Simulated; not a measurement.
# Stack of 1T-CdCl2 under 1T-SnSe2, upper layer turned by 180° in a perpendicular field, part 2 of 2

Aim: how the stack of 1T-CdCl2 under 1T-SnSe2, upper layer turned by 180° screens a field along its normal, and what the field does to its bands. A positive field points along +c.

Plane-wave DFT, PBE-D3(BJ), built-in PAW.

So far. Step 2 (Relaxation): The lattice constant a goes from 3.890 to 3.834 Å.

## (3) Atoms held, field 0, start network

A sawtooth potential applies the field, turning back in the middle of the vacuum. With the dipole correction the typed value is the field outside the slab. The induced dipole is small, so the SCF threshold is tight.

The cell differs from the one that the last finished run ended in (c 44.999 → 27.161 Å).

input.yaml reads:

```yaml
crystal:
  lattice:
    - [3.8344244831, 0.0, 0.0]
    - [-1.9172122416, 3.3207090113, 0.0]
    - [0.0, 0.0, 27.1605375113]
  atoms:
    - { symbol: Cl, position: [0.6666666667, 0.3333333333, 0.3313631034] }
    - { symbol: Cd, position: [0.0, 0.0, 0.3852104138] }
    - { symbol: Cl, position: [0.3333333333, 0.6666666667, 0.4387445766] }
    - { symbol: Se, position: [0.6666666667, 0.3333333333, 0.5511682902] }
    - { symbol: Sn, position: [0.3333333333, 0.6666666667, 0.6098647891] }
    - { symbol: Se, position: [0.0, 0.0, 0.6686368966] }
kpoints:
  mp_grid: { grid: [12, 12, 1] }
  band_path:
    path: [[0, 0, 0], [0.5, 0, 0], [0.33333333, 0.33333333, 0], [0, 0, 0]]
    npoints: 16
hamiltonian:
  xc: pbe
  dispersion: d3bj
scf:
  occupations: { method: fermi_dirac, width: 0.02585 }
  convergence: { dr2_threshold: 1.0e-10 }
efield:
  axis: 3
  dipole_correction: true
  ramp_position: 0.97
  ramp_width: 0.06
  amplitude: 0
output:
  dos: { projected: true, e_range: [-6, 5] }
  write_potential: true
  write_density: true
  volumetric_format: npy
  elf: true
```

Command:

```sh
$ dft run input.yaml --threads 2 --pin off --max-ram 3072MiB --backend cpu --events-out ev --progress --plain --runs-dir out
```

Numbers of over 12 decimals in the logs are rounded to 6 here.

Log:

```text
[...]
Crystal: 6 atoms, lattice volume = 345.835 Å³
Basis set: ecut = 420 eV, 6739 PW (Γ)
Bands: 48, of which v1, the nominal top of the filled ones, is band 40 counted from 1 (39 counted from 0)
Symmetry: 6 space group operations
[...]
k-points: 19 of 144 (time reversal used)
[...]
SCF iter   1: F=—  HF=-27381.596536 eV  |F-HF|=—  |Δ(HF+E_count)|=         —  Δρ=7.71e-4  dr2=7.75e-3  ethr=1.77e-3  p=0.011 e·Å  D=5.87e-3 V/Å  ΔV_dip=-0.16 eV  dr2_dipole=2.01e-3  V_vac-E_F(+/−)=5.54/5.70 eV  ⟨swp⟩=11.5  Hψ=4430  notcnv=0  defer=3
efield: sawtooth ramp at fractional position 0.9700 (set: `efield.ramp_position`, or a place that a band, a saddle search or an elastic batch's reference lends), width 0.0600; the density the first Hamiltonian is built on has a dipole p = 0.011 e·Å; the dipole correction subtracts the counter field D = 5.87e-3 V/Å, which shifts the + side's vacuum level by -0.16 eV against the − side's; the planar-averaged density in the ramp window peaks in size at 6.3e-6 e/Å³
[...]
SCF iter   2: F=—  HF=-27381.601180 eV  |F-HF|=—  |Δ(HF+E_count)|=   4.64e-3  Δρ=7.71e-4  dr2=1.27e-2  ethr=9.69e-6  p=-0.011 e·Å  D=-5.60e-3 V/Å  ΔV_dip=0.15 eV  dr2_dipole=2.42e-3  V_vac-E_F(+/−)=5.68/5.53 eV  ⟨swp⟩=3.1  Hψ=1916  notcnv=0  defer=37
[...]
SCF iter  10: F=-27381.600163 eV  HF=-27381.600163 eV  |F-HF|=7.64e-11  |Δ(HF+E_count)|=  2.44e-10  Δρ=1.45e-7  dr2=6.63e-11  ethr=1.00e-12  p=-0.003 e·Å  D=-1.72e-3 V/Å  ΔV_dip=0.05 eV  dr2_dipole=8.55e-14  V_vac-E_F(+/−)=5.60/5.55 eV  ⟨swp⟩=12.0  Hψ=3419  notcnv=0
SCF 1 converged in 10 iterations: F = -27381.600163 eV  dr2 = 6.63e-11
[...]
NSCF: frozen V_eff on 49 k-points
efield: sawtooth ramp at fractional position 0.9700 (kept from the solve that this one continues, or follows in the run), width 0.0600; the density the first Hamiltonian is built on has a dipole p = -0.003 e·Å; the dipole correction subtracts the counter field D = -1.72e-3 V/Å, which shifts the + side's vacuum level by +0.05 eV against the − side's; the planar-averaged density in the ramp window peaks in size at 3.9e-6 e/Å³
[...]
SCF converged after 10 iterations
Free energy (F): -27381.600163 eV
[...]
Internal energy: -27381.600163 eV  (E = F + TS)
E sigma→0 (E₀):  -27381.600163 eV
Entropy (-TS):   -0.000000 eV (-0.000 meV/atom)
Fermi energy:    0.095789 eV
Dipole field:    D = -0.001716 V/Å  (p = -0.003279 e·Å, saw-weighted, corrected)
Work function:   Φ+ = 5.5988 eV   Φ− = 5.5522 eV
Levels:          The Fermi level and band energies are counted from a zero that moves with the ramp; work functions are not
[...]
--- Band table (eV; the first three rows and the last of 19) ---
  k-point 0: bands = [... 36 lower, -0.7729, -0.7729, -0.3862, -0.3862, 1.1965, 1.9075, 2.8223, 3.9725, ... 4 higher]
  k-point 1: bands = [... 36 lower, -1.2951, -1.0046, -0.7404, -0.3213, 1.5699, 2.0639, 3.2543, 4.1244, ... 4 higher]
  k-point 2: bands = [... 36 lower, -1.5324, -1.4274, -1.1452, -0.3210, 1.9231, 2.2902, 3.6239, 4.6149, ... 4 higher]
  k-point 18: bands = [... 36 lower, -2.6739, -2.6693, -1.1638, -1.1479, 1.5292, 2.9927, 4.8819, 4.9022, ... 4 higher]
```

Run time: 62 s. Hardware: 2 threads of Intel Xeon at 2.50GHz (Skylake/Cascade Lake), shared host; peak memory 0.92 GiB.

Reading the cycles: dr2 is the Hartree energy of the density residual (eV), the measure of convergence; HF is the Harris–Foulkes estimate of the energy, which meets the free energy F at convergence.

Numbers from this step:

```
dipole along the normal            : -0.003279 e·Å
gap along the path                 : 0.7831 eV
smallest direct gap along the path : 1.123 eV
step between the vacuum levels     : 0.04660 eV
ionisation energy, upper face      : 6.001 eV
electron affinity, upper face      : 5.218 eV
ionisation energy, lower face      : 5.955 eV
gap, the smaller of path and mesh  : 0.7831 eV
```

Running mean over a fixed 2.7 Å (it still follows the layers) of the planar mean; the ramp of the sawtooth is left out. Electron's electrostatic potential energy less the Fermi level against z:

```tsv
z (Å)	electron's electrostatic potential energy less the Fermi level (eV)
4	5.55
5	5.55
6	5.54
7	5.10
8	1.79
9	-1.77
10	-4.37
11	-4.36
12	-1.55
13	1.27
14	1.60
15	-1.38
16	-2.89
17	-2.99
18	-1.63
19	1.54
20	4.49
21	5.54
22	5.60
23	5.60
24	5.60
```

The density of states has structure finer than the step of the table below, so its rows give means over 0.2 eV, whole bins alone (the curve runs from -6 to 2.38 eV). Peaks (eV: height): -5.59: 13.1, -3.99: 9.72, -3.71: 7.89, -2.91: 10.8, -2.61: 20.7, -1.12: 12.2, 1.42: 8.35.

The density of states by energy, zero at the Fermi level of the run, which the smearing sets inside the gap; means over each step:

```tsv
energy (eV)	density of states (states/eV a cell)
-5.8	0
-5.6	4.48
-5.4	2.84
-5.2	1.99
-5.0	1.19
-4.8	2.32
-4.6	4.32
-4.4	3.92
-4.2	3.97
-4.0	5.02
-3.8	6.56
-3.6	5.65
-3.4	4.52
-3.2	5.13
-3.0	5.35
-2.8	8.49
-2.6	12.8
-2.4	3.61
-2.2	1.65
-2.0	1.28
-1.8	1.19
-1.6	1.80
-1.4	3.82
-1.2	4.85
-1.0	4.02
-0.8	4.99
-0.6	2.14
-0.4	0.772
-0.2	0
0.0	0
0.2	0
0.4	0.176
0.6	0.717
0.8	0.849
1.0	0.964
1.2	1.37
1.4	2.95
1.6	1.93
1.8	1.70
2.0	0.523
2.2	0.676
```

Projected DOS per atom over height of the atomic layer and energy from the Fermi level. Layers: Cl Cd Cl Se Sn Se from below.

Values in states/eV, 22 rows by 6 columns, each cell a mean:
```
0.10 0.35 0.11 0.03 0.04 0.02
0.03 0.10 0.03 0.35 0.41 0.35
0.01 0.04 0.01 0.69 0.75 0.70
0.00 0.00 0.00 0.32 0.36 0.32
0.00 0.00 0.00 0.22 0.25 0.22
0.00 0.00 0.00 0.01 0.02 0.01
0.00 0.00 0.00 0.00 0.00 0.00
0.00 0.00 0.00 0.64 0.02 0.69
0.01 0.00 0.04 2.05 0.09 2.03
0.02 0.01 0.08 2.31 0.16 2.23
0.01 0.00 0.03 0.83 0.22 0.86
0.03 0.00 0.04 0.47 0.26 0.51
1.21 0.15 1.15 0.81 0.50 0.90
3.63 0.41 3.17 1.04 0.74 1.18
1.59 0.06 1.32 0.68 0.49 0.63
1.86 0.07 1.93 0.54 0.44 0.52
1.95 0.07 2.06 0.49 0.41 0.45
0.97 0.06 1.08 0.57 0.54 0.51
1.07 0.06 1.15 0.40 0.40 0.35
0.63 0.22 0.65 0.02 0.01 0.01
1.29 1.16 1.45 0.01 0.00 0.00
0.13 0.13 0.15 0.00 0.00 0.00
```
Columns: height of the atomic layer (Å) from 9 to 18.2 (not evenly spaced); rows upwards: energy from the Fermi level (eV) from -5.96 to 2.32.

The electronic bands at the labelled points (eV, zero at the Fermi level of the run, which the smearing sets inside the gap):

```tsv
point	band 37	band 38	band 39	band 40	band 41	band 42	band 43	band 44
Γ	-0.87	-0.87	-0.48	-0.48	1.10	1.81	2.73	3.88
halfway	-2.21	-1.95	-1.16	-0.51	1.43	2.50	3.74	4.81
M	-2.62	-2.51	-1.11	-0.74	0.38	2.39	3.71	4.45
halfway	-2.77	-2.62	-1.28	-1.08	1.15	2.68	4.66	4.83
K	-2.77	-2.77	-1.26	-1.24	1.43	2.90	4.79	4.81
halfway	-2.66	-1.84	-1.31	-0.84	1.76	2.67	4.30	4.71
Γ	-0.87	-0.87	-0.48	-0.48	1.10	1.81	2.73	3.88
```

Electrostatic potential energy in the ca plane at fractional y = 0.000, with atoms of Cd and Se within 0.2 Å of it. With pseudopotentials it is smooth inside the atoms' cores, unlike the true potential.

Ten even steps from '0' (-22 eV) to '9' (6 eV), each cell a mean:
```
99999999999999999999861000048999999999999872
99999999999999999999874000268999999999988886
99999999999999999999887545688999999988887777
99999999999999999999888888888899999887776667
99999999999999999998888888888899999876765457
99999999999999999998888888888899999877776567
99999999999999999999888777788999999888877777
99999999999999999999886312578999999999888887
99999999999999999999872000158999999999998884
99999999999999999999860000047999999999999872
```
Columns run along c (16.0 Å, from fractional 0.06 to 0.65 of the cell; values clipped at the 3rd and 97th percentile), rows up along a (3.8 Å). Atoms in or near the plane, at fractional coordinates: Cd at (0.39, 0.00).

Valence density in the ca plane at fractional y = 0.000, with atoms of Cd and Se within 0.2 Å of it. It is the smooth field of the valence electrons, not physical close to the nuclei.

Values in e/Å³, 6 rows by 16 columns, each cell a mean:
```
 0  0  6  5  0  0  0  0  0  1  9  1  0  0  0  0
 0  0  0  0  0  0  0  0  0  0  0  0  0  0  0  0
 0  0  0  0  0  0  0  0  0  0  0  0  0  0  0  0
 0  0  0  0  0  0  0  0  0  0  0  0  0  0  0  0
 0  0  1  1  0  0  0  0  0  0  1  0  0  0  0  0
 0  0 10  7  0  0  0  0  0  1 16  1  0  0  0  0
```
Columns run along c (16.0 Å, from fractional 0.29 to 0.88 of the cell), rows up along a (3.8 Å). Atoms in or near the plane, at fractional coordinates: Cd at (0.39, 0.00), Se at (0.67, 0.00).

ELF in the ca plane at fractional y = 0.000, with atoms of Cd and Se within 0.2 Å of it. It is the smooth field of the valence electrons, not physical close to the nuclei.

Ten even steps from '0' (0.00) to '9' (0.87), each cell a mean:
```
00001258853100000000000025874489985210000000
00011135531110000011111125788899864100000000
12343112211343100245543223678888642000000000
25777521114776300377776322345443200000000000
46888731036887400488886422221100000000000000
36788631026887300478886322232211000000000000
24565311113565200356665323467776421000000000
01221123321121000123332124788999853100000000
00001246652100000000000025886799974200000000
00001359963100000000000026762389985210000000
```
Columns run along c (16.0 Å, from fractional 0.29 to 0.88 of the cell), rows up along a (3.8 Å). Atoms in or near the plane, at fractional coordinates: Cd at (0.39, 0.00), Se at (0.67, 0.00).

The gap is 0.78 eV, with the valence edge 6.00 eV and the conduction edge 5.22 eV under the upper vacuum level.

## (4) Single point, field 0.1 V/Å

input.yaml, as its differences from that of step 3:

```diff
@@ -26,7 +26,6 @@
   dipole_correction: true
-  ramp_position: 0.97
-  ramp_width: 0.06
-  amplitude: 0
+  ramp_position: 0.9595
+  ramp_width: 0.0876
+  amplitude: 0.1
 output:
-  dos: { projected: true, e_range: [-6, 5] }
   write_potential: true
@@ -34,2 +33 @@
   volumetric_format: npy
-  elf: true
```

Log:

```text
[...]
Crystal: 6 atoms, lattice volume = 345.835 Å³
Basis set: ecut = 420 eV, 6739 PW (Γ)
Bands: 48, of which v1, the nominal top of the filled ones, is band 40 counted from 1 (39 counted from 0)
Symmetry: 6 space group operations
[...]
k-points: 19 of 144 (time reversal used)
[...]
k-point 0: bands = [... 36 lower, -0.6946, -0.6946, -0.3067, -0.3067, 1.2350, 1.8822, 2.8994, 3.9030, ... 4 higher]
  k-point 1: bands = [... 36 lower, -1.2244, -0.9261, -0.6620, -0.2420, 1.5943, 2.0523, 3.3329, 4.1025, ... 4 higher]
  k-point 2: bands = [... 36 lower, -1.4528, -1.3489, -1.0730, -0.2419, 1.9950, 2.2319, 3.7043, 4.6097, ... 4 higher]
  k-point 18: bands = [... 36 lower, -2.7459, -2.7205, -1.0796, -1.0758, 1.6080, 2.9282, 4.9593, 4.9762, ... 4 higher]
[key lines of the parts left out:]
SCF converged after 14 iterations
Free energy (F): -27381.603117 eV
Fermi energy:    0.174611 eV
Dipole field:    D = 0.032629 V/Å  (p = 0.062361 e·Å, saw-weighted, corrected)
```

The job ended after 75 s (2 threads; peak memory 0.81 GiB).

The dipole is 0.0624 e·Å, 0.0656 e·Å from its value without field, and the gap 0.782 eV.

## (5) Single point, field -0.1 V/Å

input.yaml, as its differences from that of step 4:

```diff
@@ -28,3 +28,3 @@
   ramp_width: 0.0876
-  amplitude: 0.1
+  amplitude: -0.1
 output:
```

Log:

```text
[...]
Crystal: 6 atoms, lattice volume = 345.835 Å³
Basis set: ecut = 420 eV, 6739 PW (Γ)
Bands: 48, of which v1, the nominal top of the filled ones, is band 40 counted from 1 (39 counted from 0)
Symmetry: 6 space group operations
[...]
k-points: 19 of 144 (time reversal used)
[...]
k-point 0: bands = [... 36 lower, -0.8527, -0.8527, -0.4668, -0.4668, 1.1453, 1.9420, 2.7445, 4.0402, ... 4 higher]
  k-point 1: bands = [... 36 lower, -1.3661, -1.0845, -0.8197, -0.4017, 1.5252, 2.0926, 3.1744, 4.0798, ... 4 higher]
  k-point 2: bands = [... 36 lower, -1.6134, -1.5072, -1.2175, -0.4013, 1.8457, 2.3510, 3.5411, 4.5563, ... 4 higher]
  k-point 18: bands = [... 36 lower, -2.6164, -2.6018, -1.2492, -1.2208, 1.4492, 3.0562, 4.8022, 4.8266, ... 4 higher]
[key lines of the parts left out:]
SCF converged after 13 iterations
Free energy (F): -27381.603772 eV
Fermi energy:    0.015731 eV
Dipole field:    D = -0.036056 V/Å  (p = -0.068911 e·Å, saw-weighted, corrected)
```

It took 73 s on 2 threads; peak memory 0.81 GiB; 2.4 min of CPU time.

The dipole is -0.0689 e·Å, -0.0656 e·Å from its value without field, and the gap 0.784 eV.

## (6) Response, atoms held

This step: plane-wave DFT, PBE-D3(BJ), built-in PAW; response to a field along the normal, atoms held.

The dipoles give the slope, and the difference of two potentials shows where the field is screened.

This step gave:

| Property | Result |
| --- | --- |
| equivalent conductor thickness p/(ε₀AE) | 9.328 Å |
| distance between the outer atoms | 9.161 Å |

The dipole of the cell by applied field:

```tsv
applied field (V/Å)	dipole of the cell (e·Å)
-0.1000	-0.0689
0.0000	-0.00328
0.1000	0.0624
```

Local field over the applied field, running mean. From the potentials at -0.1 and 0.1 V/Å; running mean over 2.8 Å. The local field over applied field by z:

```tsv
z (Å)	local field over applied field
5	0.998
6	0.981
7	0.861
8	0.587
9	0.326
10	0.198
11	0.199
12	0.299
13	0.387
14	0.338
15	0.158
16	0.0564
17	0.0504
18	0.145
19	0.415
20	0.739
21	0.944
22	0.993
23	0.999
```

Electrons, planar mean, per unit field. Table of induced electron density by z:

z (Å), induced electron density (e/Å³ per V/Å) and a bar from the least value:
```
      4.5    0.00000 ###############
      5.0    0.00000 ###############
      5.5    0.00002 ###############
      6.0    0.00006 ###############
      6.5    0.00020 ################
      7.0    0.00062 ##################
      7.5    0.00168 #######################
      8.0    0.00328 ##############################
      8.5    0.00259 ###########################
      9.0    0.00087 ###################
      9.5   -0.00014 ##############
     10.0   -0.00076 ############
     10.5    0.00011 ###############
     11.0    0.00078 ###################
     11.5    0.00002 ###############
     12.0   -0.00098 ##########
     12.5   -0.00239 ####
     13.0   -0.00168 #######
     13.5    0.00097 ###################
     14.0    0.00277 ############################
     14.5    0.00183 #######################
     15.0    0.00094 ###################
     15.5    0.00025 ################
     16.0   -0.00102 ##########
     16.5   -0.00012 ##############
     17.0    0.00092 ###################
     17.5    0.00012 ################
     18.0   -0.00081 ###########
     18.5   -0.00148 ########
     19.0   -0.00327 
     19.5   -0.00295 #
     20.0   -0.00150 ########
     20.5   -0.00061 ############
     21.0   -0.00023 ##############
     21.5   -0.00008 ###############
     22.0   -0.00002 ###############
     22.5   -0.00001 ###############
     23.0    0.00000 ###############
```

The smaller of the gaps on the path and on the k-mesh, counted as 0 under 0.03 eV. The gap stays at 0.783 eV for applied field from -0.1 to 0.1 V/Å.

By hand: between -0.1 and 0.1 V/Å the dipole changes by 0.1313 e·Å, a slope of 0.6564 e·Å²/V. A perfect conductor of thickness t has p = ε₀AEt, so t = 180.95 × 0.6564 / 12.733 = 9.33 Å (e/ε₀ = 180.95 V·Å, A in Å²).

The induced dipole is that of a conductor 9.33 Å thick.

## (7) Summary of results

```json
{
  "gap without field": "0.783 eV",
  "ionisation energy, upper face": "6.00 eV",
  "electron affinity, upper face": "5.22 eV",
  "step between the vacuum levels": "0.0466 eV",
  "equivalent conductor thickness, atoms held": "9.33 Å"
}
```

In words: The induced dipole equals that of a perfect conductor 9.33 Å thick, while the outer atoms lie 9.16 Å apart; an out-of-plane ε follows only once a thickness t is chosen, by 1 − 1/ε = 9.33 Å / t. The two faces differ: the vacuum level above lies 0.05 eV higher than the one below. The gap stays within 0.01 eV of 0.78 eV over the fields run, up to 0.1 V/Å in size. Semilocal functionals give gaps that are too small, and excitons are not included. Spin-orbit coupling is left out, which matters for the bands of elements this heavy.

[Logs are printed without paths, hosts, clocks, repeated set-up lines and the standing remarks that a program may print on its own settings, such as how far it seeks lower states.]

[Hosts, paths, dates, database ids (printed as entryN), source tags and the programs' standing remarks are cut or masked in the printed files.]

[Maps of the electrostatic potential energy from the program leave out the sawtooth potential of an applied field or a dipole correction, so their vacuum need not be flat; planar profiles and work functions include it.]

[The density of states shown here was stored with 400 of the rows of the run's finer table, so its peaks can read low, often by over a quarter, or be missed, and its means over a window can be off by a tenth or more.]
